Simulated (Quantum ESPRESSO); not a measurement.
# 2H-MoSSe, 1 layer, stepped through biaxial strain, part 2 of 7

What law, if any, do the results for 2H-MoSSe, 1 layer follow against biaxial strain?

Quantum ESPRESSO 7.5; plane-wave DFT, PBE, GBRV ultrasoft pseudopotentials.

So far. Step 2 (Variable-cell relaxation of the reference):  The last row is no step: it is a fresh SCF in the final cell with a new plane-wave basis, +0 meV from the row before.

## (3) Relaxation with pw.x, -4 %

m0.relax.in

```
&control
  prefix = 'm0.relax'
  outdir = './out'
  pseudo_dir = './pseudo'
  nstep = 40
  forc_conv_thr = 0.0003
  calculation = 'relax'
  tstress = .true.
/
&system
  ibrav = 0
  nat = 3
  ntyp = 3
  ecutwfc = 50
  ecutrho = 250
  occupations = 'smearing'
  smearing = 'fd'
  degauss = 0.002
/
&electrons
  conv_thr = 1e-09
  mixing_beta = 0.4
  electron_maxstep = 120
  mixing_mode = 'plain'
/
&ions
/
ATOMIC_SPECIES
  Se  78.9710  se_pbe_v1.uspp.F.UPF
  Mo  95.9500  mo_pbe_v1.uspp.F.UPF
  S   32.0600  s_pbe_v1.4.uspp.F.UPF
CELL_PARAMETERS angstrom
  3.11960051616000 0.00000000000000 0.00000000000000
  -1.55980025760000 2.70165329664000 0.00000000000000
  0.00000000000000 0.00000000000000 18.39307137800000
ATOMIC_POSITIONS crystal
  Se  0.333333333300 0.666666666700 0.412568617400
  Mo  0.000000000000 0.000000000000 0.505232674400
  S   0.333333333300 0.666666666700 0.588281965000
K_POINTS automatic
  12 12 1 0 0 0
```

Run with:

```
OMP_NUM_THREADS=1 mpirun -n 4 pw.x -nk 4 -in m0.relax.in > m0.relax.out
```

Log:

```text
[banner, memory and clock lines left out]
Program PWSCF v.7.5 starts
[citation notice left out]

[...]
Message from routine setup:
[...]
bravais-lattice index     =            0
     lattice parameter (alat)  =       5.8952  a.u.
     unit-cell volume          =    1046.1151 (a.u.)^3
     number of atoms/cell      =            3
     number of atomic types    =            3
     number of electrons       =        26.00
     number of Kohn-Sham states=           17
     kinetic-energy cutoff     =      50.0000  Ry
     charge density cutoff     =     250.0000  Ry
     scf convergence threshold =      1.0E-09
     mixing beta               =       0.4000
     number of iterations used =            8  plain     mixing
     energy convergence thresh.=      1.0E-04
     force convergence thresh. =      3.0E-04
     Exchange-correlation=  SLA  PW   PBX  PBC
                           (   1   4   3   4   0   0   0)
     nstep                     =           40

[...]
PseudoPot. # 1 for Se read from file:
     ./pseudo/se_pbe_v1.uspp.F.UPF
     Pseudo is Ultrasoft + core correction, Zval =  6.0
     Generated by new atomic code, or converted to UPF format
     Using radial grid of  877 points,  6 beta functions with:
                l(1) =   0
                l(2) =   0
                l(3) =   1
                l(4) =   1
                l(5) =   2
                l(6) =   2
     Q(r) pseudized with  8 coefficients,  rinner =    1.300   1.300   1.300
                                                       1.300   1.300

     PseudoPot. # 2 for Mo read from file:
     ./pseudo/mo_pbe_v1.uspp.F.UPF
     Pseudo is Ultrasoft + core correction, Zval = 14.0
     Generated by new atomic code, or converted to UPF format
     Using radial grid of  889 points,  6 beta functions with:
                l(1) =   0
                l(2) =   0
                l(3) =   1
                l(4) =   1
                l(5) =   2
                l(6) =   2
     Q(r) pseudized with  6 coefficients,  rinner =    1.000   1.000   1.000
                                                       1.000   1.000

     PseudoPot. # 3 for S  read from file:
     ./pseudo/s_pbe_v1.4.uspp.F.UPF
     Pseudo is Ultrasoft + core correction, Zval =  6.0
     Generated by new atomic code, or converted to UPF format
     Using radial grid of  907 points,  6 beta functions with:
                l(1) =   0
                l(2) =   0
                l(3) =   1
                l(4) =   1
                l(5) =   2
                l(6) =   2
     Q(r) pseudized with  8 coefficients,  rinner =    1.300   1.300   1.300
                                                       1.300   1.300

     atomic species   valence    mass     pseudopotential
     Se                6.00    78.97100     Se( 1.00)
     Mo               14.00    95.95000     Mo( 1.00)
     S                 6.00    32.06000     S ( 1.00)

      6 Sym. Ops. (no inversion) found

[...]
number of k points=    19  Fermi-Dirac smearing, width (Ry)=  0.0020
[...]
Dense  grid:    69817 G-vectors     FFT dimensions: (  30,  30, 180)

     Smooth grid:    49903 G-vectors     FFT dimensions: (  27,  27, 160)

     Initial potential from superposition of free atoms

     starting charge      25.9988, renormalised to      26.0000

     negative rho (up, down):  2.192E-03 0.000E+00
     Starting wfcs are   21 randomized atomic wfcs

     per-process dynamical memory:    58.4 Mb

     Self-consistent Calculation

     iteration #  1     ecut=    50.00 Ry     beta= 0.40
     Davidson diagonalization with overlap
     ethr =  1.00E-02,  avg # of iterations =  2.1

     Threshold (ethr) on eigenvalues was too large:
     Diagonalizing with lowered threshold

     Davidson diagonalization with overlap
     ethr =  9.45E-04,  avg # of iterations =  1.1

     negative rho (up, down):  2.261E-03 0.000E+00

     total energy              =    -207.09849358 Ry
     estimated scf accuracy    <       0.26765540 Ry

     iteration #  2     ecut=    50.00 Ry     beta= 0.40
[...]
negative rho (up, down):  2.206E-03 0.000E+00

[...]
total energy              =    -207.10842339 Ry
     estimated scf accuracy    <       0.75236057 Ry

     iteration #  3     ecut=    50.00 Ry     beta= 0.40
[...]
negative rho (up, down):  2.210E-03 0.000E+00

[...]
total energy              =    -207.19176738 Ry
     estimated scf accuracy    <       0.02823894 Ry

     iteration #  4     ecut=    50.00 Ry     beta= 0.40
[...]
negative rho (up, down):  2.226E-03 0.000E+00

[...]
total energy              =    -207.19597255 Ry
     estimated scf accuracy    <       0.02001607 Ry

     iteration #  5     ecut=    50.00 Ry     beta= 0.40
[...]
negative rho (up, down):  2.235E-03 0.000E+00

[...]
total energy              =    -207.19809117 Ry
     estimated scf accuracy    <       0.00078120 Ry

     iteration #  6     ecut=    50.00 Ry     beta= 0.40
[...]
negative rho (up, down):  2.235E-03 0.000E+00

[...]
total energy              =    -207.19824206 Ry
     estimated scf accuracy    <       0.00021862 Ry

[...]
iteration # 10     ecut=    50.00 Ry     beta= 0.40
[...]
negative rho (up, down):  2.236E-03 0.000E+00

[...]
total energy              =    -207.19829017 Ry
     estimated scf accuracy    <       0.00000005 Ry

     iteration # 11     ecut=    50.00 Ry     beta= 0.40
[...]
negative rho (up, down):  2.237E-03 0.000E+00

[...]
total energy              =    -207.19829021 Ry
     estimated scf accuracy    <       0.00000001 Ry

     iteration # 12     ecut=    50.00 Ry     beta= 0.40
[...]
negative rho (up, down):  2.237E-03 0.000E+00

[...]
total energy              =    -207.19829021 Ry
     estimated scf accuracy    <          2.7E-09 Ry

     iteration # 13     ecut=    50.00 Ry     beta= 0.40
[...]
negative rho (up, down):  2.237E-03 0.000E+00

[...]
End of self-consistent calculation

          k = 0.0000 0.0000 0.0000 (  6319 PWs)   bands (ev):

   -60.4535 -34.6947 -34.3566 -34.3566 -14.4592 -13.0529  -5.6448  -2.1882
    -2.1882  -2.0164  -0.7920  -0.7920  -0.0582   3.4243   3.4243   3.8415
     3.8415

          k = 0.0000 0.0962 0.0000 (  6301 PWs)   bands (ev):

   -60.4502 -34.6882 -34.3884 -34.3637 -14.3433 -12.9950  -5.5114  -2.5441
    -2.1235  -2.0956  -0.9462  -0.7902  -0.0503   3.2237   3.3384   3.5047
     3.7760

[...]
the Fermi energy is     1.1386 ev

!    total energy              =    -207.19829022 Ry
     estimated scf accuracy    <          1.4E-11 Ry
     smearing contrib. (-TS)   =      -0.00000000 Ry
     internal energy E=F+TS    =    -207.19829022 Ry

     The total energy is F=E-TS. E is the sum of the following terms:
     one-electron contribution =   -1004.75120834 Ry
     hartree contribution      =     504.08242502 Ry
     xc contribution           =     -57.73998993 Ry
     ewald contribution        =     351.21048304 Ry

     convergence has been achieved in  13 iterations

     negative rho (up, down):  2.237E-03 0.000E+00

     Forces acting on atoms (cartesian axes, Ry/au):

     atom    1 type  1   force =     0.00000000    0.00000000   -0.03421193
     atom    2 type  2   force =     0.00000000    0.00000000   -0.00036565
     atom    3 type  3   force =     0.00000000   -0.00000000    0.03457758

     Total force =     0.048644     Total SCF correction =     0.000009

     Computing stress (Cartesian axis) and pressure

     negative rho (up, down):  2.237E-03 0.000E+00
          total   stress  (Ry/bohr**3)                   (kbar)     P=       42.59
   0.00033437  -0.00000000   0.00000000           49.19       -0.00        0.00
  -0.00000000   0.00033437   0.00000000           -0.00       49.19        0.00
   0.00000000   0.00000000   0.00019980            0.00        0.00       29.39

     BFGS Geometry Optimization
     Energy error            =      2.4E-03 Ry
     Gradient error          =      3.5E-02 Ry/Bohr

     number of scf cycles    =   1
     number of bfgs steps    =   0

     energy             new  =    -207.1982902152 Ry

     new trust radius        =       0.0345775810 bohr
     new conv_thr            =       0.0000000010 Ry

ATOMIC_POSITIONS (crystal)
Se               0.3333333333        0.6666666667        0.4115843242
Mo               0.0000000000        0.0000000000        0.5052221545
S                0.3333333333        0.6666666667        0.5892767781

[...]
NEW-OLD atomic charge density approx. for the potential

     negative rho (up, down):  2.220E-03 0.000E+00

     per-process dynamical memory:    62.0 Mb

[...]
!    total energy              =    -207.20017741 Ry
[...]
Total force =     0.029143     Total SCF correction =     0.000085
[...]
number of bfgs steps    =   1
[...]
energy             new  =    -207.2001774099 Ry
[...]
new trust radius        =       0.0380353391 bohr
[...]
!    total energy              =    -207.20117920 Ry
[...]
Total force =     0.009169     Total SCF correction =     0.000043
[...]
number of bfgs steps    =   2
[...]
energy             new  =    -207.2011791955 Ry
[...]
new trust radius        =       0.0175750752 bohr
[...]
!    total energy              =    -207.20129377 Ry
[...]
Total force =     0.000381     Total SCF correction =     0.000021
[...]
number of bfgs steps    =   3
[...]
energy             new  =    -207.2012937732 Ry
[...]
new trust radius        =       0.0007711282 bohr
[...]
Self-consistent Calculation

     iteration #  1     ecut=    50.00 Ry     beta= 0.40
     Davidson diagonalization with overlap
     ethr =  1.00E-06,  avg # of iterations =  2.0

     Threshold (ethr) on eigenvalues was too large:
     Diagonalizing with lowered threshold

     Davidson diagonalization with overlap
     ethr =  3.39E-10,  avg # of iterations =  5.1

     negative rho (up, down):  2.218E-03 0.000E+00

     total energy              =    -207.20129393 Ry
     estimated scf accuracy    <       0.00000009 Ry

[...]
iteration #  7     ecut=    50.00 Ry     beta= 0.40
[...]
negative rho (up, down):  2.218E-03 0.000E+00

[...]
End of self-consistent calculation

          k = 0.0000 0.0000 0.0000 (  6319 PWs)   bands (ev):

   -60.4417 -34.6638 -34.3212 -34.3212 -14.3093 -13.0208  -5.4888  -2.0990
    -1.9013  -1.9013  -0.5564  -0.5564  -0.1806   3.3994   3.3994   3.7789
     3.7789

          k = 0.0000 0.0962 0.0000 (  6301 PWs)   bands (ev):

   -60.4385 -34.6576 -34.3520 -34.3282 -14.1950 -12.9582  -5.3523  -2.3980
    -2.0115  -1.8124  -0.7080  -0.6412  -0.1455   3.1740   3.2831   3.4331
     3.7510

[...]
the Fermi energy is     1.0076 ev

!    total energy              =    -207.20129397 Ry
     estimated scf accuracy    <          5.2E-12 Ry
     smearing contrib. (-TS)   =      -0.00000000 Ry
     internal energy E=F+TS    =    -207.20129397 Ry

     The total energy is F=E-TS. E is the sum of the following terms:
     one-electron contribution =    -991.98912826 Ry
     hartree contribution      =     497.73872159 Ry
     xc contribution           =     -57.66272007 Ry
     ewald contribution        =     344.71183277 Ry

     convergence has been achieved in   7 iterations

     negative rho (up, down):  2.218E-03 0.000E+00

     Forces acting on atoms (cartesian axes, Ry/au):

     atom    1 type  1   force =     0.00000000    0.00000000   -0.00000751
     atom    2 type  2   force =     0.00000000    0.00000000    0.00000924
     atom    3 type  3   force =     0.00000000    0.00000000   -0.00000173

     Total force =     0.000012     Total SCF correction =     0.000006
     SCF correction compared to forces is large: reduce conv_thr to get better values

     Computing stress (Cartesian axis) and pressure

     negative rho (up, down):  2.218E-03 0.000E+00
          total   stress  (Ry/bohr**3)                   (kbar)     P=       25.38
   0.00025921  -0.00000000   0.00000000           38.13       -0.00        0.00
  -0.00000000   0.00025921   0.00000000           -0.00       38.13        0.00
   0.00000000   0.00000000  -0.00000077            0.00        0.00       -0.11

     Energy error            =      2.0E-07 Ry
     Gradient error          =      9.2E-06 Ry/Bohr

     bfgs converged in   5 scf cycles and   4 bfgs steps
     (criteria: energy <  1.0E-04 Ry, force <  3.0E-04 Ry/Bohr)

     End of BFGS Geometry Optimization

     Final energy             =    -207.2012939691 Ry

     File ./out/m0.relax.bfgs deleted, as requested
Begin final coordinates

ATOMIC_POSITIONS (crystal)
Se               0.3333333333        0.6666666667        0.4099622010
Mo               0.0000000000        0.0000000000        0.5053096090
S                0.3333333333        0.6666666667        0.5908114468
End final coordinates

[...]
```

It took 68 s on 4 MPI ranks of Arm Neoverse V2, shared host; peak memory 0.57 GiB; 4.5 min of CPU time.

Step by step:

```csv
step,energy less that of the first step (eV),largest force (eV/Å)
1,0.0000,0.8890
2,-0.0257,0.5424
3,-0.0393,0.1727
4,-0.0409,0.0078
5,-0.0409,0.0002
```

The atoms that moved most (Å):

```csv
atom,dx,dy,dz,length
Se1,0.000,0.000,-0.048,0.048
S3,0.000,0.000,0.047,0.047
```

Final coordinates:

```
Se Mo S
1.0
     3.11960    0.00000    0.00000
    -1.55980    2.70165    0.00000
     0.00000    0.00000   18.39307
Se Mo S
1 1 1
Direct
  0.33333 0.66667 0.40996
  0.00000 0.00000 0.50531
  0.33333 0.66667 0.59081
```

The relaxation lowers the energy by 14 meV an atom.

This step gave:

- free energy: -2819.1172 eV
- Fermi energy: 1.008 eV

(Continued in part 3 of 7.)

[Logs are printed without paths, hosts, clocks, repeated set-up lines and the standing remarks that a program may print on its own settings, such as how far it seeks lower states.]

[Hosts, paths, dates, database ids (printed as entryN), source tags and the programs' standing remarks are cut or masked in the printed files.]

[Maps of the electrostatic potential energy from the unnamed code leave out the sawtooth potential of an applied field or a dipole correction, so their vacuum need not be flat; planar profiles and work functions include it.]
